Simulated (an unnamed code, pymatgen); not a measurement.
**Powder indexing, worked**

A single-phase powder gives the lines below with Cu Kα1 X-rays, λ = 1.54056 Å. It contains As and Mg.

Simulated with pymatgen: kinematic powder X-ray diffraction, neutral independent atoms without anomalous dispersion, Lorentz-polarisation factor of an unpolarised beam without monochromator; isotropic B of 0.25 Å² (As) and 0.45 Å² (Mg). Listed are lines of intensity 1 or more between 10° and 90°.

```
2θ (°)      I
20.572   35.5
29.254   29.7
36.032  100.0
41.847   48.4
47.066   15.8
51.875   11.8
60.669   30.0
64.781    7.5
68.758    5.0
72.630   33.5
76.422    9.5
80.154    3.3
83.844    6.0
```

Find the lattice, the cell and the symmetry.

Take 1/d² = (2 sin θ/λ)² for each line. The values are whole multiples N of one number, 0.053738 Å⁻², so the metric is cubic with N = h² + k² + l².

| 2θ (°) | 1/d² (Å⁻²) | N | hkl | a = d√N (Å) |
| --- | --- | --- | --- | --- |
| 20.572 | 0.05374 | 1 | 100 | 4.3138 |
| 29.254 | 0.10748 | 2 | 110 | 4.3138 |
| 36.032 | 0.16122 | 3 | 111 | 4.3137 |
| 41.847 | 0.21495 | 4 | 200 | 4.3138 |
| 47.066 | 0.26869 | 5 | 210 | 4.3138 |
| 51.875 | 0.32243 | 6 | 211 | 4.3137 |
| 60.669 | 0.42990 | 8 | 220 | 4.3138 |
| 64.781 | 0.48364 | 9 | 221, 300 | 4.3138 |
| 68.758 | 0.53738 | 10 | 310 | 4.3138 |
| 72.630 | 0.59112 | 11 | 311 | 4.3138 |
| 76.422 | 0.64486 | 12 | 222 | 4.3138 |
| 80.154 | 0.69860 | 13 | 320 | 4.3138 |
| 83.844 | 0.75233 | 14 | 321 | 4.3138 |

Cell: a = 4.3138 Å; volume 80.3 Å³.

In the true structure no condition holds for general hkl: the lattice is primitive. The space group sets no further condition on zones or rows. Absences alone leave P23, Pm-3, P432, P-43m and Pm-3m; intensities must choose among them.

The lines alone don't give the cell's content. In the model, 1 formula unit of Mg3As fills the cell, 20.1 Å³ a site, density 3.06 g/cm³.

Structure used (Mg3As, Pm-3m (no. 221)):

```
site  atom  x    y    z
  1a    As  0    0    0
  3c    Mg  0  1/2  1/2
```

The structure is made up (other elements in a known structure type) and was relaxed with DFT (r2SCAN) in that symmetry; it need not be stable.

What the underlying runs cost (Mg3As), all on 4 threads of Intel Xeon Platinum 8488C (Sapphire Rapids), shared host:

| program | run | level | atoms | k-mesh | cutoff | wall time |
| --- | --- | --- | --- | --- | --- | --- |
| pymatgen | X-ray powder pattern | – | – | – | – | 1.7 s |
| unnamed code | cell relaxation | r2SCAN | 4 | 6×6×6 | 500 eV | 5.9 s |

[Logs are printed without paths, hosts, clocks, repeated set-up lines and the standing remarks that a program may print on its own settings, such as how far it seeks lower states.]

[A formula made up here can match a known compound.]
